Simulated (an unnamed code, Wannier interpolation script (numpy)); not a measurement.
# 1T MoBrI monolayer: anisotropy of the anomalous Hall effect

The moments of 1T MoBrI monolayer are set along different axes. Does the Hall vector follow them, and does its size change?

Program: the unnamed code. Level of theory: PBE, plane waves, spinors with spin–orbit coupling; Wannier interpolation. Results are calculated unless marked as measured.

## Step 1: Set-up

The cell holds 3 atoms: 1 Mo, 1 Br and 1 I. Its edges and angles: a = 3.890 Å, b = 3.890 Å, c = 16.260 Å, α = 90.0°, β = 90.0°, γ = 120.0°. own sheet built from covalent radii, 13 A of vacuum; start for a relaxation. Vacuum lies along c.

 

## Step 2: Coarse relaxation

The built sheet is only a guess, so atoms and in-plane cell are relaxed first, cheaply: no spin–orbit coupling and a coarse mesh. The height of the cell is held.

input.yaml

```yaml
crystal:
  lattice:
    - [3.88962, 0.0, 0.0]
    - [-1.94481, 3.36851, 0.0]
    - [0.0, 0.0, 16.26]
  atoms:
    - { symbol: Mo, position: [0.0, 0.0, 0.50650316], spin: 2.0 }
    - { symbol: Br, position: [0.33333333, 0.66666667, 0.59704182] }
    - { symbol: I, position: [0.66666667, 0.33333333, 0.39645503] }
magnetization:
  spin_polarized: true
kpoints:
  mp_grid: { grid: [5, 5, 1] }
scf:
  occupations: { method: fermi_dirac, width: 0.05 }
  max_iter: 100
hamiltonian:
  xc: pbe
relax:
  adjacent_minimum: "off"
  f_tol: 0.05
  max_steps: 40
  cell: { fix: [c, alpha, beta] }
```

The run is started by

```console
$ dft run input.yaml --threads 4 --pin off --max-ram 10240MiB --backend cpu --events-out ev --progress --plain --runs-dir out
```

Numbers of over 12 decimals in the logs are rounded to 6 here.

The program printed:

```text
Engine: dft, aarch64-unknown-linux-gnu
Pseudopotentials: kind: paw
Pseudopotential: Mo, paw, valence charge 14, recommended cutoff 420 eV (normal), Mo.paw
Pseudopotential: Br, paw, valence charge 7, recommended cutoff 420 eV (normal), Br.paw
Pseudopotential: I, paw, valence charge 17, recommended cutoff 420 eV (normal), I.paw
Functional definition: PBE
[...]
F+E_penalty+E_count = -15251.78381470 eV   max|allowed force component| = 1.005e-2 eV/Å   (the final SCF, on the basis selected at the relaxed cell)
  cell:  # Å, volume = 212.0456 Å³
    - [3.880512, 0, 0]
    - [-1.940256, 3.360622, 0]
    - [0, 0, 16.26]
  atoms:
    - { symbol: Mo, position: [-1.794123727097841e-18, 0, 0.503155] }
    - { symbol: Br, position: [0.333333, 0.666667, 0.594478] }
    - { symbol: I, position: [0.666667, 0.333333, 0.402367] }
[key lines of the parts left out:]
SCF converged after 7 iterations
Magnetization: 2.0000 μB (20.0000 up, 18.0000 down)
Free energy (F): -15251.783815 eV
Fermi energy:    1.658701 eV
P = ⅓ Tr σ = 0.0312 GPa (0.312 kbar)
```

It took 8.4 s on 4 threads of Arm Neoverse V2, shared host; peak memory 0.5 GiB; 29 s of CPU time.

Relaxation path:

```csv
step,energy less that of the first step (eV),largest force component (eV/Å),pressure (GPa),volume (Å³)
1,0.0000,0.6926,-1.01,213.04
2,-0.0148,0.6082,1.09,211.43
3,-0.0531,0.1957,-0.03,211.51
4,-0.0554,0.1090,0.03,211.51
5,-0.0564,0.0100,0.03,212.05
6*,-0.0563,0.0101,0.03,212.05
```

Relaxation steps marked * repeat the geometry before them on a plane-wave basis chosen anew for their cell, so energy and pressure can jump there.

Forces are held to the 6 operations that the run works with; a distortion that breaks them can't arise in this run.

```
cell as run  before  after  change
      a (Å)   3.890  3.881  -0.2 %
      b (Å)   3.890  3.881  -0.2 %
```

The atoms that moved most (Å, along periodic axes as changes of fractional coordinates times the final cell, across vacuum about the mean position):

| atom | dx | dy | dz | length |
| --- | --- | --- | --- | --- |
| I3 | 0.000 | 0.000 | 0.096 | 0.096 |
| Mo1 | 0.000 | 0.000 | -0.054 | 0.054 |
| Br2 | 0.000 | 0.000 | -0.042 | 0.042 |

Final coordinates:

```cif
data_structure
_symmetry_space_group_name_H-M 'P 1'
_symmetry_Int_Tables_number 1
_cell_length_a 3.8805
_cell_length_b 3.8805
_cell_length_c 16.2600
_cell_angle_alpha 90.000
_cell_angle_beta 90.000
_cell_angle_gamma 120.000
_cell_volume 212.05
loop_
_atom_site_label
_atom_site_type_symbol
_atom_site_fract_x
_atom_site_fract_y
_atom_site_fract_z
_atom_site_occupancy
Mo1 Mo 0.00000 0.00000 0.50316 1
Br2 Br 0.33333 0.66667 0.59448 1
I3 I 0.66667 0.33333 0.40237 1
```

## Step 3: Relaxation

A finer mesh and a tighter force limit carry the relaxation on; a new start also renews the basis for the changed cell.

input.yaml, the sections that differ from step 2:

```yaml
crystal:
  lattice:
    - [3.8805120685, 0.0, 0.0]
    - [-1.9402560342, 3.360622031, 0.0]
    - [0.0, 0.0, 16.26]
  atoms:
    - { symbol: Mo, position: [0.0, 0.0, 0.5031553605], spin: 2.0 }
    - { symbol: Br, position: [0.3333333333, 0.6666666667, 0.5944777054] }
    - { symbol: I, position: [0.6666666667, 0.3333333333, 0.4023669441] }
kpoints:
  mp_grid: { grid: [7, 7, 1] }
relax:
  adjacent_minimum: "off"
  f_tol: 0.01
  max_steps: 60
  cell: { fix: [c, alpha, beta] }
# magnetization, scf, hamiltonian: as in step 2
```

The program printed:

```text
[...]
Crystal: 3 atoms, lattice volume = 212.046 Å³
Basis set: ecut = 420 eV, 4183 PW (Γ), exchange–correlation on 54×54×240 points (8 copies of the dense FFT grid, shifted against one another)
Bands: 24, of which v1, the nominal top of the filled ones, is band 19 counted from 1 (18 counted from 0)
Symmetry: 6 space group operations
[...]
P = ⅓ Tr σ = -0.0024 GPa (-0.024 kbar)
--- Relaxed structure (4 steps of the walk, 4 accepted, 1 SCFs on fresh bases) ---
[...]
cell:  # Å, volume = 211.6616 Å³
    - [3.876997, -2.8841309399027272e-11, 0]
    - [-1.938498, 3.357578, 0]
    - [0, 0, 16.26]
  atoms:
    - { symbol: Mo, position: [0, 0, 0.502685] }
    - { symbol: Br, position: [0.333333, 0.666667, 0.595180] }
    - { symbol: I, position: [0.666667, 0.333333, 0.402136] }
[key lines of the parts left out:]
SCF converged after 8 iterations
Magnetization: 2.0000 μB (20.0000 up, 18.0000 down)
Free energy (F): -15251.798132 eV
Fermi energy:    1.659881 eV
```

Elapsed: 11 s, on 4 threads; peak memory 0.51 GiB; 39 s of CPU time.

The steps of the relaxation:

| step | energy less that of the first step (eV) | largest force component (eV/Å) | pressure (GPa) | volume (Å³) |
| --- | --- | --- | --- | --- |
| 1 | 0.0000 | 0.0728 | 0.04 | 212.05 |
| 2 | -0.0003 | 0.0487 | -0.09 | 211.64 |
| 3 | -0.0004 | 0.0492 | 0.06 | 211.52 |
| 4 | -0.0006 | 0.0019 | 0.00 | 211.66 |
| 5* | -0.0006 | 0.0020 | 0.00 | 211.66 |

Relaxation steps marked * repeat the geometry before them on a plane-wave basis chosen anew for their cell, so energy and pressure can jump there.

The run keeps the 6 symmetry operations that it works with, so distortions that break them were not tested.

```csv
cell as run,before,after,change
a (Å),3.881,3.877,-0.1 %
b (Å),3.881,3.877,-0.1 %
```

The atoms that moved most (Å, along periodic axes as changes of fractional coordinates times the final cell, across vacuum about the mean position):

```csv
atom,dx,dy,dz,length
Br2,0.000,0.000,0.011,0.011
Mo1,0.000,0.000,-0.008,0.008
```

Final coordinates:

```xyz
3
Lattice="3.8770 0.0000 0.0000 -1.9385 3.3576 0.0000 0.0000 0.0000 16.2600" Properties=species:S:1:pos:R:3
Mo    0.0000    0.0000    8.1737
Br    0.0000    2.2384    9.6776
I     1.9385    1.1192    6.5387
```

The relaxations use PAW potentials, the runs below norm-conserving ones.

## Step 4: Self-consistent run, the unnamed code

Anomalous and spin Hall currents need spin–orbit coupling here, so the states are spinors from the start. The run fixes the density and the energy scale for the windows of the Wannier step. With the coupling on, the direction of the moments lowers the symmetry and decides which components may be finite. A path through the zone is solved too, as a test for the model.

Starting order: parallel moments, majority spin along (0.00, 0.00, 1.00).

input.yaml

```yaml
crystal:
  lattice:
    - [3.8769968771, 0.0, 0.0]
    - [-1.9384984385, 3.357577786, 0.0]
    - [0.0, 0.0, 16.26]
  atoms:
    - { symbol: Mo, position: [0.0, 0.0, 0.5026846394], spin: 2.0, spin_axis: [0.0, 0.0, 1.0] }
    - { symbol: Br, position: [0.3333333333, 0.6666666667, 0.5951797753] }
    - { symbol: I, position: [0.6666666667, 0.3333333333, 0.4021355953] }
kpoints:
  mp_grid: { grid: [6, 6, 1] }
  band_path:
    path:
      - [0.0, 0.0, 0.0]
      - [0.5, 0.0, 0.0]
      - [0.3333333333, 0.3333333333, 0.0]
      - [0.0, 0.0, 0.0]
    npoints: 15
scf:
  occupations: { method: fermi_dirac, width: 0.05 }
  n_extra_bands: 10
  max_iter: 120
hamiltonian:
  xc: pbe
  pseudopotentials: { kind: nc_fr }
magnetization:
  noncollinear: true
  spin_orbit: true
basis:
  ecutwfc: 870.0
output:
  write_bands: true
  eigenvalues: true
checkpoint:
  write: ck
```

The program printed:

```text
Warning: basis.ecutwfc = 870 eV is below the records' recommended 1088.45545 eV, and the density's cutoff is lower with it unless basis.ecutrho_ratio is high enough to keep the records' density cutoff: compare with a run at a higher cutoff
[...]
Crystal: 3 atoms, lattice volume = 211.662 Å³
Basis set: ecut = 870 eV, 12319 PW (Γ)
[...]
k-point 0: bands = [... 24 lower, -0.2825, -0.2799, 0.1211, 0.9757, 0.9844, 1.3521, 2.3810, 2.6557, ... 6 higher]
  k-point 1: bands = [... 24 lower, -0.2997, 0.1773, 0.4812, 0.9001, 1.4624, 1.7146, 1.9206, 2.4232, ... 6 higher]
  k-point 2: bands = [... 24 lower, -0.5697, 0.4924, 0.5374, 0.7784, 2.0167, 2.2026, 2.3421, 2.5158, ... 6 higher]
  k-point 9: bands = [... 24 lower, 0.1539, 0.4439, 0.7180, 1.6589, 1.9395, 1.9558, 2.1484, 2.6867, ... 6 higher]
[key lines of the parts left out:]
SCF converged after 15 iterations
Magnetization: |M| = 1.9933 μB,  M = (+0.0000, +0.0000, +1.9933) μB
Free energy (F): -2692.390994 eV
Fermi energy:    1.312278 eV
```

Elapsed: 64 s, on 4 threads; peak memory 1.9 GiB.

Numbers from this step:

```yaml
fermi_energy: 1.312 eV
magnetization: 1.993 μB
```

The run ends ferromagnetic, in the typed pattern.

The cutoff lies under the one recommended for these potentials, to save time; total energies need not be converged at it.

## Step 5: Topological invariants

The run restarts from the converged density, follows the filled states over planes of the zone, and reads parities where the symmetry of the state allows it.

input.yaml, the sections that differ from step 4:

```yaml
kpoints:
  mp_grid: { grid: [6, 6, 1] }
checkpoint:
  read: ck
output:
  topological_invariants: true
# crystal, scf, hamiltonian, magnetization, basis: as in step 4
```

The program printed:

```text
[...]
Crystal: 3 atoms, lattice volume = 211.662 Å³
Basis set: ecut = 870 eV, 12319 PW (Γ)
Bands: 38, of which v1, the nominal top of the filled ones, is band 28 counted from 1 (27 counted from 0)
Symmetry: 3 space group operations + 3 with time reversal
[...]
k-points: 10 of 36 (time reversal used)
[...]
smallest direct gap kept (no minimum is searched for): 0.0058 eV, known to 8.6e-4 eV, at k = (0.1940, 0.9030, 0.0000) in reciprocal vectors
  plane       C
  k3 = 0      –   in a cell that reaches it, or an image of one, bands 28 and 29 are not found separated: smallest gap kept 0.0058 eV, known to 8.6e-4 eV, at k = (0.1940, 0.9030, 0.0000) in reciprocal vectors
[key lines of the parts left out:]
Converged-ψ floor refinement (derivative, response, wavefunction or occupation consumer): ⟨swp⟩=9.0  Hψ=1866  notcnv=0
SCF converged after 3 iterations
Magnetization: |M| = 1.9933 μB,  M = (+0.0000, +0.0000, +1.9933) μB
Free energy (F): -2692.390994 eV
Fermi energy:    1.312270 eV
```

Elapsed: 61 s, on 4 threads; peak memory 2.7 GiB.

Planes of the zone:

| normal | place | result |
| --- | --- | --- |
| b3 | centre | bands touch or are unresolved |

The lowest 28 bands and the next ones touch, or come too close for this mesh to tell, so no index of the whole zone is read.

## Step 6: Overlaps and projections

The dense sums are done on a tight-binding model made from this coarse mesh. The frozen window covers the Fermi energy, where the model has to be best; the outer window reaches high to give the trial orbitals states to project on.

Trial orbitals: Mo 5s, Mo 4d, Br 4s, Br 4p, I 5s and I 5p (28 spinor functions). The windows are counted from the Fermi energy of the run before: outer to 10.0 eV above it, frozen to 2.0 eV.

input.yaml, the sections that differ from step 5:

```yaml
checkpoint:
  read: ck
  post_process_only: true
output:
  wannier:
    kmesh: [4, 4, 1]
    projections:
      - { species: Mo, l: s, shell: 5 }
      - { species: Mo, l: d, shell: 4 }
      - { species: Br, l: s, shell: 4 }
      - { species: Br, l: p, shell: 4 }
      - { species: I, l: s, shell: 5 }
      - { species: I, l: p, shell: 5 }
    seedname: w
    disentanglement:
      window: [-15.72, 11.31]
      frozen_window: [-15.72, 3.27]
      conv_tol: 1.0e-07
      mix: 1.0
    minimise: true
    conv_tol: 1.0e-05
    max_iter: 1500
    write_tb: true
    ahc: { kmesh: [16, 16, 1], sigma_tolerance_s_per_cm: 50.0 }
# crystal, kpoints, scf, hamiltonian, magnetization, basis: as in step 5
```

The program printed:

```text
[...]
Crystal: 3 atoms, lattice volume = 211.662 Å³
Basis set: ecut = 870 eV, 12319 PW (Γ)
Bands: 38, of which v1, the nominal top of the filled ones, is band 28 counted from 1 (27 counted from 0)
Symmetry: 3 space group operations + 3 with time reversal
[...]
k-points: 10 of 36 (time reversal used)
Projection manifold: j_resolved (fully-relativistic pseudo-atomic orbitals)
[...]
WARN: <dir> 316 periodic images of 316 elements of H(R) lie 4.88e-4 to 1.95e-3 Å beyond their element's nearest image, near the 9.77e-4 Å window within which an element is shared among its images; whether they share it moves the interpolated H(k) by 1.1e-1 eV (Frobenius norm, root mean square over the Brillouin zone); at the model's own mesh points H(k) does not change
[key lines of the parts left out:]
Magnetization: |M| = 1.9933 μB,  M = (+0.0000, +0.0000, +1.9933) μB
Free energy (F): -2692.390994 eV
Fermi energy:    1.312278 eV
```

Run time: 90 s. Hardware: 4 threads; peak memory 2.3 GiB.

Read from the output:

- gauge-invariant spread: 37.49 Å²
- total spread: 43.89 Å²
- line searches of the spread: 53
- subspace iterations: 89
- mean miss of frozen states between mesh points: 0.008249 eV

The run warns that some states missed the solver's threshold; the test on the path below shows whether that reached the model.

(Continued in part 2 of 2.)

[Logs and program files are shortened in this print: banners, set-up blocks, solver, clock and traceback lines can be left out without a mark of their own.]

[Logs are printed without paths, hosts, clocks, repeated set-up lines and the standing remarks that a program may print on its own settings, such as how far it seeks lower states.]

[Hosts, paths, dates, database ids (printed as entryN), source tags and the programs' standing remarks are cut or masked in the printed files.]

[Where a cell is said to come from a database of computed structures, the database is the Materials Project.]

[Lattice constants of own cells that a recipe calls measured were typed without a cited source.]
